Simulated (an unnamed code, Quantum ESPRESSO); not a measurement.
# Evanescent states of CdSe, zinc blende type, lattice constant set to 6.106 Å, part 2 of 3

Aim: how fast states decay in the gap of CdSe, zinc blende type, lattice constant set to 6.106 Å.

Quantum ESPRESSO 7.5; plane-wave DFT, LDA, GBRV ultrasoft pseudopotentials; cross-check by the unnamed code with PAW datasets.

So far. Step 2 (Self-consistent run): The run needed 11 iterations to bring the estimated error under 1e-09 Ry.

## (3) Complex band structure

Level of this step: complex band structure by pwcond; plane-wave DFT, LDA, GBRV ultrasoft pseudopotentials (Quantum ESPRESSO).

ikind = 0 solves one period of the crystal for all kz, real and complex, at each energy and k across. ewind and epsproj trim the two-dimensional plane-wave basis; nz1 sets the subslabs.

cbs.in reads:

```
&inputcond
  outdir = './out'
  prefixl = 'scf'
  band_file = 'cbs'
  ikind = 0
  ewind = 4.0
  epsproj = 1e-05
  nz1 = 7
  energy0 = 4.93
  denergy = -0.17
/
4
  0.00000000 0.00000000 1.00000000
  0.50000000 0.00000000 1.00000000
  0.50000000 0.50000000 1.00000000
  0.25000000 0.00000000 1.00000000
42
```

On the command line:

```
$ OMP_NUM_THREADS=1 mpirun -n 2 pwcond.x -in cbs.in > cbs.out
```

The log of the run:

```text
[banner, memory and clock lines left out]
Program PWCOND v.7.5 starts

          URL

     ./out/scf.save/

     IMPORTANT: XC functional enforced from input :
     Exchange-correlation= PZ
                           (   1   1   0   0   0   0   0)
     Any further DFT definition will be discarded
     Please, verify this is what you really want

     Check: negative core charge=   -0.000001

     negative rho (up, down):  3.722E-02 0.000E+00
     Reading collected, re-writing distributed wavefunctions

===== INPUT FILE containing the left lead =====

     GEOMETRY:

     lattice parameter (alat)  =       8.1591  a.u.
     the volume                =     768.1340 (a.u.)^3
     the cross section         =      66.5704 (a.u.)^2
     l of the unit cell        =       1.4142 (alat)
     number of atoms/cell      =            4
     number of atomic types    =            2

     crystal axes: (cart. coord. in units of alat)
               a(1) = (  1.0000  0.0000  0.0000 )
               a(2) = (  0.0000  1.0000  0.0000 )
               a(3) = (  0.0000  0.0000  1.4142 )

   Cartesian axes

     site n.     atom                  positions (alat units)
          1        Cd     tau(  1)=(  0.0000  0.0000  1.4142  )
          2        Se     tau(  2)=(  0.5000  0.0000  0.3536  )
          3        Cd     tau(  3)=(  0.5000  0.5000  0.7071  )
          4        Se     tau(  4)=(  0.0000  0.5000  1.0607  )

     nr1s                      =           36
     nr2s                      =           36
     nr3s                      =           48
     nr1sx                     =           36
     nr2sx                     =           36
     nr3sx                     =           48
     nr1                       =           40
     nr2                       =           40
     nr3                       =           54
     nr1x                      =           40
     nr2x                      =           40
     nr3x                      =           54

 _______________________________
  Radii of nonlocal spheres:

     type       ibeta     ang. mom.          radius (alat units)
       Cd         1         0                    0.2878
       Cd         2         0                    0.2878
       Cd         3         1                    0.2878
       Cd         4         1                    0.2878
       Cd         5         2                    0.2878
       Cd         6         2                    0.2878
       Se         1         0                    0.2216
       Se         2         0                    0.2216
       Se         3         1                    0.2216
       Se         4         1                    0.2216
       Se         5         2                    0.2216
       Se         6         2                    0.2216
----- General information -----

----- Complex band structure calculation -----

     nrx                       =           36
     nry                       =           36
     nz1                       =            7

     energy0               =         4.9E+00
     denergy               =        -1.7E-01
     nenergy               =         42
     ecut2d                =         4.0E+01
     ewind                 =         4.0E+00
     epsproj               =         1.0E-05

     number of k_|| points=    4
                       cryst. coord.
        k(    1) = (   0.0000000   0.0000000), wk =   0.2500000
        k(    2) = (   0.5000000   0.0000000), wk =   0.2500000
        k(    3) = (   0.5000000   0.5000000), wk =   0.2500000
        k(    4) = (   0.2500000   0.0000000), wk =   0.2500000
----- Information about left lead -----

     nocros                   =           18
     noins                    =           54
     norb                     =           90
     norbf                    =           90
     nrz                      =           48

      iorb      type   ibeta   ang. mom.   m       position (alat)
        1        1       1        0        1   taunew(   1)=(  0.0000  0.0000  0.0000)
        2        1       2        0        1   taunew(   2)=(  0.0000  0.0000  0.0000)
        3        1       3        1        1   taunew(   3)=(  0.0000  0.0000  0.0000)
        4        1       3        1        2   taunew(   4)=(  0.0000  0.0000  0.0000)
        5        1       3        1        3   taunew(   5)=(  0.0000  0.0000  0.0000)
        6        1       4        1        1   taunew(   6)=(  0.0000  0.0000  0.0000)
        7        1       4        1        2   taunew(   7)=(  0.0000  0.0000  0.0000)
        8        1       4        1        3   taunew(   8)=(  0.0000  0.0000  0.0000)
        9        1       5        2        1   taunew(   9)=(  0.0000  0.0000  0.0000)
       10        1       5        2        2   taunew(  10)=(  0.0000  0.0000  0.0000)
       11        1       5        2        3   taunew(  11)=(  0.0000  0.0000  0.0000)
       12        1       5        2        4   taunew(  12)=(  0.0000  0.0000  0.0000)
       13        1       5        2        5   taunew(  13)=(  0.0000  0.0000  0.0000)
       14        1       6        2        1   taunew(  14)=(  0.0000  0.0000  0.0000)
       15        1       6        2        2   taunew(  15)=(  0.0000  0.0000  0.0000)
       16        1       6        2        3   taunew(  16)=(  0.0000  0.0000  0.0000)
       17        1       6        2        4   taunew(  17)=(  0.0000  0.0000  0.0000)
       18        1       6        2        5   taunew(  18)=(  0.0000  0.0000  0.0000)
       19        2       1        0        1   taunew(  19)=(  0.5000  0.0000  0.3536)
       20        2       2        0        1   taunew(  20)=(  0.5000  0.0000  0.3536)
       21        2       3        1        1   taunew(  21)=(  0.5000  0.0000  0.3536)
       22        2       3        1        2   taunew(  22)=(  0.5000  0.0000  0.3536)
       23        2       3        1        3   taunew(  23)=(  0.5000  0.0000  0.3536)
       24        2       4        1        1   taunew(  24)=(  0.5000  0.0000  0.3536)
       25        2       4        1        2   taunew(  25)=(  0.5000  0.0000  0.3536)
       26        2       4        1        3   taunew(  26)=(  0.5000  0.0000  0.3536)
       27        2       5        2        1   taunew(  27)=(  0.5000  0.0000  0.3536)
       28        2       5        2        2   taunew(  28)=(  0.5000  0.0000  0.3536)
       29        2       5        2        3   taunew(  29)=(  0.5000  0.0000  0.3536)
       30        2       5        2        4   taunew(  30)=(  0.5000  0.0000  0.3536)
       31        2       5        2        5   taunew(  31)=(  0.5000  0.0000  0.3536)
       32        2       6        2        1   taunew(  32)=(  0.5000  0.0000  0.3536)
       33        2       6        2        2   taunew(  33)=(  0.5000  0.0000  0.3536)
       34        2       6        2        3   taunew(  34)=(  0.5000  0.0000  0.3536)
       35        2       6        2        4   taunew(  35)=(  0.5000  0.0000  0.3536)
       36        2       6        2        5   taunew(  36)=(  0.5000  0.0000  0.3536)
       37        1       1        0        1   taunew(  37)=(  0.5000  0.5000  0.7071)
       38        1       2        0        1   taunew(  38)=(  0.5000  0.5000  0.7071)
       39        1       3        1        1   taunew(  39)=(  0.5000  0.5000  0.7071)
       40        1       3        1        2   taunew(  40)=(  0.5000  0.5000  0.7071)
       41        1       3        1        3   taunew(  41)=(  0.5000  0.5000  0.7071)
       42        1       4        1        1   taunew(  42)=(  0.5000  0.5000  0.7071)
       43        1       4        1        2   taunew(  43)=(  0.5000  0.5000  0.7071)
       44        1       4        1        3   taunew(  44)=(  0.5000  0.5000  0.7071)
       45        1       5        2        1   taunew(  45)=(  0.5000  0.5000  0.7071)
       46        1       5        2        2   taunew(  46)=(  0.5000  0.5000  0.7071)
       47        1       5        2        3   taunew(  47)=(  0.5000  0.5000  0.7071)
       48        1       5        2        4   taunew(  48)=(  0.5000  0.5000  0.7071)
       49        1       5        2        5   taunew(  49)=(  0.5000  0.5000  0.7071)
       50        1       6        2        1   taunew(  50)=(  0.5000  0.5000  0.7071)
       51        1       6        2        2   taunew(  51)=(  0.5000  0.5000  0.7071)
       52        1       6        2        3   taunew(  52)=(  0.5000  0.5000  0.7071)
       53        1       6        2        4   taunew(  53)=(  0.5000  0.5000  0.7071)
       54        1       6        2        5   taunew(  54)=(  0.5000  0.5000  0.7071)
       55        2       1        0        1   taunew(  55)=(  0.0000  0.5000  1.0607)
       56        2       2        0        1   taunew(  56)=(  0.0000  0.5000  1.0607)
       57        2       3        1        1   taunew(  57)=(  0.0000  0.5000  1.0607)
       58        2       3        1        2   taunew(  58)=(  0.0000  0.5000  1.0607)
       59        2       3        1        3   taunew(  59)=(  0.0000  0.5000  1.0607)
       60        2       4        1        1   taunew(  60)=(  0.0000  0.5000  1.0607)
       61        2       4        1        2   taunew(  61)=(  0.0000  0.5000  1.0607)
       62        2       4        1        3   taunew(  62)=(  0.0000  0.5000  1.0607)
       63        2       5        2        1   taunew(  63)=(  0.0000  0.5000  1.0607)
       64        2       5        2        2   taunew(  64)=(  0.0000  0.5000  1.0607)
       65        2       5        2        3   taunew(  65)=(  0.0000  0.5000  1.0607)
       66        2       5        2        4   taunew(  66)=(  0.0000  0.5000  1.0607)
       67        2       5        2        5   taunew(  67)=(  0.0000  0.5000  1.0607)
       68        2       6        2        1   taunew(  68)=(  0.0000  0.5000  1.0607)
       69        2       6        2        2   taunew(  69)=(  0.0000  0.5000  1.0607)
       70        2       6        2        3   taunew(  70)=(  0.0000  0.5000  1.0607)
       71        2       6        2        4   taunew(  71)=(  0.0000  0.5000  1.0607)
       72        2       6        2        5   taunew(  72)=(  0.0000  0.5000  1.0607)
       73        1       1        0        1   taunew(  73)=(  0.0000  0.0000  1.4142)
       74        1       2        0        1   taunew(  74)=(  0.0000  0.0000  1.4142)
       75        1       3        1        1   taunew(  75)=(  0.0000  0.0000  1.4142)
       76        1       3        1        2   taunew(  76)=(  0.0000  0.0000  1.4142)
       77        1       3        1        3   taunew(  77)=(  0.0000  0.0000  1.4142)
       78        1       4        1        1   taunew(  78)=(  0.0000  0.0000  1.4142)
       79        1       4        1        2   taunew(  79)=(  0.0000  0.0000  1.4142)
       80        1       4        1        3   taunew(  80)=(  0.0000  0.0000  1.4142)
       81        1       5        2        1   taunew(  81)=(  0.0000  0.0000  1.4142)
       82        1       5        2        2   taunew(  82)=(  0.0000  0.0000  1.4142)
       83        1       5        2        3   taunew(  83)=(  0.0000  0.0000  1.4142)
       84        1       5        2        4   taunew(  84)=(  0.0000  0.0000  1.4142)
       85        1       5        2        5   taunew(  85)=(  0.0000  0.0000  1.4142)
       86        1       6        2        1   taunew(  86)=(  0.0000  0.0000  1.4142)
       87        1       6        2        2   taunew(  87)=(  0.0000  0.0000  1.4142)
       88        1       6        2        3   taunew(  88)=(  0.0000  0.0000  1.4142)
       89        1       6        2        4   taunew(  89)=(  0.0000  0.0000  1.4142)
       90        1       6        2        5   taunew(  90)=(  0.0000  0.0000  1.4142)
 ngper, shell number =          213          31
 ngper, n2d =          213         213
---  E-Ef =    4.9300000  k =    0.0000000   0.0000000
---  ie =          1  ik =          1
 Nchannels of the left tip =            1
 Right moving states:
   k1(2pi/a)   k2(2pi/a)   E-Ef (eV)
  -0.2771787  -0.0000000   4.9300000
 Left moving states:
   k1(2pi/a)   k2(2pi/a)   E-Ef (eV)
   0.2771787  -0.0000000   4.9300000

---  E-Ef =    4.7600000  k =    0.0000000   0.0000000
---  ie =          2  ik =          1
 Nchannels of the left tip =            1
 Right moving states:
   k1(2pi/a)   k2(2pi/a)   E-Ef (eV)
  -0.3157108  -0.0000000   4.7600000
 Left moving states:
   k1(2pi/a)   k2(2pi/a)   E-Ef (eV)
   0.3157108  -0.0000000   4.7600000
[... further energies and points left out ...]
---  E-Ef =   -1.8700000  k =    0.2500000   0.0000000
---  ie =         41  ik =          4
 Nchannels of the left tip =            1
 Right moving states:
   k1(2pi/a)   k2(2pi/a)   E-Ef (eV)
   0.2932198   0.0000000  -1.8700000
 Left moving states:
   k1(2pi/a)   k2(2pi/a)   E-Ef (eV)
  -0.2932197   0.0000000  -1.8700000

---  E-Ef =   -2.0400000  k =    0.2500000   0.0000000
---  ie =         42  ik =          4
 Nchannels of the left tip =            1
 Right moving states:
   k1(2pi/a)   k2(2pi/a)   E-Ef (eV)
   0.2480392   0.0000000  -2.0400000
 Left moving states:
   k1(2pi/a)   k2(2pi/a)   E-Ef (eV)
  -0.2480391   0.0000000  -2.0400000

Note: The following floating-point exceptions are signalling: IEEE_UNDERFLOW_FLAG IEEE_DENORMAL
Note: The following floating-point exceptions are signalling: IEEE_UNDERFLOW_FLAG IEEE_DENORMAL
```

This step gave:

| Property | Result |
| --- | --- |
| peak of the smallest κ at the zone centre | 0.022 Å⁻¹ |
| peak of the smallest κ at (1/2, 0) | 0.228 Å⁻¹ |
| peak of the smallest κ at (1/2, 1/2) | 0.376 Å⁻¹ |
| peak of the smallest κ at (1/4, 0) | 0.223 Å⁻¹ |

K across = (0, 0) in the cell's reciprocal vectors; values within 0.0025 1/Å of each other count once, columns are sorted by size at each energy, a dash where no further value was kept. Im kz of the slowest decaying states against energy, zero at the highest filled level of the SCF mesh:

| energy (eV) | decay 1 (Å⁻¹) | decay 2 (Å⁻¹) | decay 3 (Å⁻¹) |
| --- | --- | --- | --- |
| -2.04 | 0.216 | 1.13 | 1.42 |
| -1.87 | 0.002 | 1.12 | 1.41 |
| -1.53 | 1.10 | 1.39 | 1.66 |
| -1.36 | 1.09 | 1.38 | 1.66 |
| -1.02 | 1.06 | 1.37 | 1.54 |
| -0.85 | 1.05 | 1.36 | 1.51 |
| -0.68 | 1.03 | 1.35 | 1.5 |
| -0.34 | 0.987 | 1.33 | 1.49 |
| -0.17 | 0.963 | 1.32 | 1.50 |
| 0.00 | 0.005 | 0.014 | 0.939 |
| 0.17 | 0.022 | 0.167 | 0.913 |
| 0.34 | 0.229 | 0.887 | 1.28 |
| 0.68 | 0.307 | 0.833 | 1.26 |
| 0.85 | 0.335 | 0.787 | 0.822 |
| 1.02 | 0.357 | 0.739 | 0.813 |
| 1.36 | 0.392 | 0.659 | 0.772 |
| 1.53 | 0.405 | 0.621 | 0.748 |
| 1.87 | 0.424 | 0.54 | 0.693 |
| 2.04 | 0.43 | 0.496 | 0.664 |
| 2.21 | 0.435 | 0.448 | 0.633 |
| 2.55 | 0.332 | 0.441 | 0.564 |
| 2.72 | 0.254 | 0.441 | 0.525 |
| 3.06 | 0.432 | 0.438 | 1.09 |
| 3.23 | 0.372 | 0.434 | 1.08 |
| 3.57 | 0.081 | 0.103 | 0.422 |
| 3.74 | 0.168 | 0.414 | 1.04 |
| 3.91 | 0.226 | 0.404 | 1.02 |
| 4.25 | 0.274 | 0.379 | 0.997 |
| 4.42 | 0.286 | 0.364 | 0.983 |
| 4.76 | 0.299 | 0.325 | 0.956 |
| 4.93 | 0.301 | 0.942 | 1.74 |

K across = (0, 0) in the cell's reciprocal vectors. The Re kz of states that move upwards by energy, zero at the highest filled level of the SCF mesh:

| energy (eV) | channel 1 (Å⁻¹) | channel 2 (Å⁻¹) | channel 3 (Å⁻¹) |
| --- | --- | --- | --- |
| -2.04 | -0.389 | - | - |
| -1.70 | -0.323 | 0.221 | 0.221 |
| -1.36 | -0.259 | 0.393 | 0.393 |
| -1.02 | -0.505 | -0.505 | -0.197 |
| -0.68 | -0.385 | -0.385 | -0.136 |
| -0.34 | -0.255 | -0.255 | -0.0762 |
| 0.00 | - | - | - |
| 0.34 | 0.0244 | - | - |
| 0.68 | 0.0857 | - | - |
| 1.02 | 0.141 | - | - |
| 1.36 | 0.197 | - | - |
| 1.53 | 0.224 | - | - |
| 1.87 | 0.280 | - | - |
| 2.21 | 0.338 | - | - |
| 2.55 | 0.400 | - | - |
| 2.89 | 0.471 | - | - |
| 3.23 | -0.452 | 0.306 | - |
| 3.57 | - | - | - |
| 3.91 | 0.476 | - | - |
| 4.25 | -0.451 | - | - |
| 4.59 | -0.365 | - | - |
| 4.93 | -0.285 | - | - |

K across = (1/2, 0) in the cell's reciprocal vectors; values within 0.0025 1/Å of each other count once, columns are sorted by size at each energy, a dash where no further value was kept. Table of Im kz of the slowest decaying states by energy, zero at the highest filled level of the SCF mesh:

| energy (eV) | decay 1 (Å⁻¹) | decay 2 (Å⁻¹) | decay 3 (Å⁻¹) |
| --- | --- | --- | --- |
| -2.04 | 0.988 | 1.46 | 1.90 |
| -1.70 | 0.905 | 1.47 | 1.91 |
| -1.36 | 0.8 | 1.48 | 1.91 |
| -1.02 | 0.63 | 1.50 | 1.92 |
| -0.68 | 0.077 | 0.437 | 1.36 |
| -0.34 | 0.164 | 0.662 | 1.24 |
| 0.00 | 0.203 | 0.728 | 1.16 |
| 0.34 | 0.222 | 0.759 | 1.10 |
| 0.68 | 0.228 | 0.772 | 1.04 |
| 1.02 | 0.221 | 0.776 | 0.984 |
| 1.36 | 0.201 | 0.773 | 0.932 |
| 1.53 | 0.185 | 0.769 | 0.906 |
| 1.87 | 0.131 | 0.758 | 0.856 |
| 2.21 | 0.744 | 0.806 | 1.59 |
| 2.55 | 0.725 | 0.756 | 1.57 |
| 2.89 | 0.704 | 1.55 | 1.61 |
| 3.23 | 0.653 | 0.679 | 1.54 |
| 3.57 | 0.056 | 0.598 | 0.65 |
| 3.91 | 0.15 | 0.539 | 0.618 |
| 4.25 | 0.192 | 0.473 | 0.582 |
| 4.59 | 0.22 | 0.394 | 0.54 |
| 4.93 | 0.268 | 0.492 | 1.46 |

K across = (1/2, 1/2) in the cell's reciprocal vectors; values within 0.0025 1/Å of each other count once, columns are sorted by size at each energy, a dash where no further value was kept. The Im kz of the slowest decaying states by energy, zero at the highest filled level of the SCF mesh:

| energy (eV) | decay 1 (Å⁻¹) | decay 2 (Å⁻¹) | decay 3 (Å⁻¹) |
| --- | --- | --- | --- |
| -2.04 | 1.58 | 1.60 | 1.81 |
| -1.87 | 0.02 | 1.57 | 1.61 |
| -1.70 | 0.193 | 0.199 | 1.57 |
| -1.53 | 0.254 | 0.264 | 1.57 |
| -1.36 | 0.292 | 0.306 | 1.56 |
| -1.02 | 0.338 | 0.359 | 1.55 |
| -0.85 | 0.352 | 0.376 | 1.55 |
| -0.68 | 0.362 | 0.39 | 1.54 |
| -0.51 | 0.369 | 0.4 | 1.53 |
| -0.34 | 0.373 | 0.408 | 1.53 |
| -0.17 | 0.376 | 0.414 | 1.52 |
| 0.00 | 0.376 | 0.417 | 1.52 |
| 0.17 | 0.375 | 0.419 | 1.51 |
| 0.34 | 0.372 | 0.42 | 1.51 |
| 0.68 | 0.362 | 0.417 | 1.49 |
| 0.85 | 0.354 | 0.413 | 1.49 |
| 1.02 | 0.346 | 0.408 | 1.48 |
| 1.19 | 0.335 | 0.402 | 1.47 |
| 1.36 | 0.324 | 0.395 | 1.47 |
| 1.53 | 0.31 | 0.386 | 1.46 |
| 1.70 | 0.295 | 0.376 | 1.45 |
| 1.87 | 0.278 | 0.365 | 1.44 |
| 2.04 | 0.258 | 0.352 | 1.44 |
| 2.21 | 0.235 | 0.337 | 1.43 |
| 2.55 | 0.177 | 0.302 | 1.41 |
| 2.72 | 0.136 | 0.28 | 1.41 |
| 2.89 | 0.07 | 0.255 | 1.40 |
| 3.06 | 0.225 | 1.39 | 1.56 |
| 3.23 | 0.188 | 1.38 | 1.55 |
| 3.40 | 0.137 | 1.37 | 1.53 |
| 3.57 | 0.035 | 1.36 | 1.52 |
| 3.74 | 1.35 | 1.51 | 1.61 |
| 3.91 | 1.34 | 1.50 | 1.60 |
| 4.25 | 1.33 | 1.47 | 1.57 |
| 4.42 | 1.32 | 1.46 | 1.56 |
| 4.59 | 1.31 | 1.44 | 1.55 |
| 4.76 | 1.30 | 1.43 | 1.54 |
| 4.93 | 0.079 | 1.29 | 1.41 |

K across = (1/4, 0) in the cell's reciprocal vectors; values within 0.0025 1/Å of each other count once, columns are sorted by size at each energy, a dash where no further value was kept. The Im kz of the slowest decaying states by energy, zero at the highest filled level of the SCF mesh:

| energy (eV) | decay 1 (Å⁻¹) | decay 2 (Å⁻¹) | decay 3 (Å⁻¹) |
| --- | --- | --- | --- |
| -2.04 | 0.056 | 0.411 | 1.27 |
| -1.70 | 0.134 | 0.243 | 1.27 |
| -1.36 | 0.15 | 1.26 | 1.32 |
| -1.02 | 0.129 | 1.26 | 1.29 |
| -0.68 | 1.21 | 1.26 | 1.29 |
| -0.34 | 0.077 | 1.07 | 1.23 |
| 0.00 | 0.168 | 0.217 | 0.986 |
| 0.34 | 0.205 | 0.348 | 0.919 |
| 0.68 | 0.221 | 0.426 | 0.857 |
| 1.02 | 0.221 | 0.482 | 0.799 |
| 1.36 | 0.205 | 0.525 | 0.741 |
| 1.53 | 0.189 | 0.543 | 0.713 |
| 1.87 | 0.122 | 0.573 | 0.654 |
| 2.21 | 0.121 | 0.592 | 0.6 |
| 2.55 | 0.214 | 0.524 | 0.624 |
| 2.89 | 0.249 | 0.445 | 0.652 |
| 3.23 | 0.266 | 0.337 | 0.717 |
| 3.57 | 0.115 | 0.271 | 0.693 |
| 3.91 | 0.213 | 0.266 | 0.665 |
| 4.25 | 0.226 | 0.25 | 0.633 |
| 4.59 | 0.21 | 0.222 | 0.597 |
| 4.93 | 0.102 | 0.173 | 0.427 |

[end of part 2 of 3]

[Logs are printed without paths, hosts, clocks, repeated set-up lines and the standing remarks that a program may print on its own settings, such as how far it seeks lower states.]

[Hosts, paths, dates, database ids (printed as entryN), source tags and the programs' standing remarks are cut or masked in the printed files.]

[Maps of the electrostatic potential energy from the unnamed code leave out the sawtooth potential of an applied field or a dipole correction, so their vacuum need not be flat; planar profiles and work functions include it.]
